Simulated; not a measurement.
# Calculated records

**Simulated STM of honeycomb BAs on Ag(111)**

The cell holds 22 atoms: 16 Ag, 3 As and 3 B. Cell: a = 5.872 Å, b = 5.872 Å, c = 27.084 Å, α = 90.0°, β = 90.0°, γ = 120.0°. Vacuum lies along c.

```
method                                                                : plane-wave DFT, PBE-D3(BJ), built-in PAW; Tersoff-Hamann images (and 1 further level or step)
program                                                               : unnamed code
settings of one run                                                   : cutoff 420 eV, 12×12×1 k-mesh, Fermi-Dirac occupations, smearing width 0.05 eV, surface honeycomb BAs on Ag(111), biases (-0.3, -1, -2, 0.3, 1, 2) V, heights (2.5, 4) Å, PAW set soft 2
cost                                                                  : 4 runs, 9.8 min in all on 4 threads of Intel Xeon Platinum 8488C (Sapphire Rapids), shared host (the runs of this entry)
notes                                                                 : The program’s warnings: published levels not confirmed and xc potential rough in thin density. The metal is strained in the plane to fit the layer, and one registry was run. Spin-orbit coupling is left out, which matters for the bands of elements this heavy.
work function                                                         : 4.16 eV
filled states, sample bias -0.3 V, setpoint the mean density at 2.5 Å : corrugation 0.98 Å, highest over As
filled states, sample bias -0.3 V, setpoint the mean density at 4 Å   : corrugation 0.58 Å, highest over As
filled states, sample bias -1 V, setpoint the mean density at 2.5 Å   : corrugation 0.92 Å, highest over As
filled states, sample bias -1 V, setpoint the mean density at 4 Å     : corrugation 0.60 Å, highest over As
filled states, sample bias -2 V, setpoint the mean density at 2.5 Å   : corrugation 0.93 Å, highest over As
filled states, sample bias -2 V, setpoint the mean density at 4 Å     : corrugation 0.59 Å, highest over As
empty states, sample bias +0.3 V, setpoint the mean density at 2.5 Å  : corrugation 0.95 Å, highest over As
empty states, sample bias +0.3 V, setpoint the mean density at 4 Å    : corrugation 0.52 Å, highest over As
empty states, sample bias +1 V, setpoint the mean density at 2.5 Å    : corrugation 0.84 Å, highest over As
empty states, sample bias +1 V, setpoint the mean density at 4 Å      : corrugation 0.43 Å, highest over As
empty states, sample bias +2 V, setpoint the mean density at 2.5 Å    : corrugation 0.52 Å, highest over As
empty states, sample bias +2 V, setpoint the mean density at 4 Å      : corrugation 0.14 Å, highest over As
```

The bright spots lie over As in the filled states and over As in the empty states, with corrugations from 0.14 to 0.98 Å. Between 3 and 5 Å the density falls as exp(−2κz) with κ from 0.83 to 1.26 Å⁻¹, so the current drops by a factor of 5.3 to 12 per ångström.

[Logs are printed without paths, hosts, clocks, repeated set-up lines and the standing remarks that a program may print on its own settings, such as how far it seeks lower states.]

[Hosts, paths, dates, database ids (printed as entryN), source tags and the programs' standing remarks are cut or masked in the printed files.]
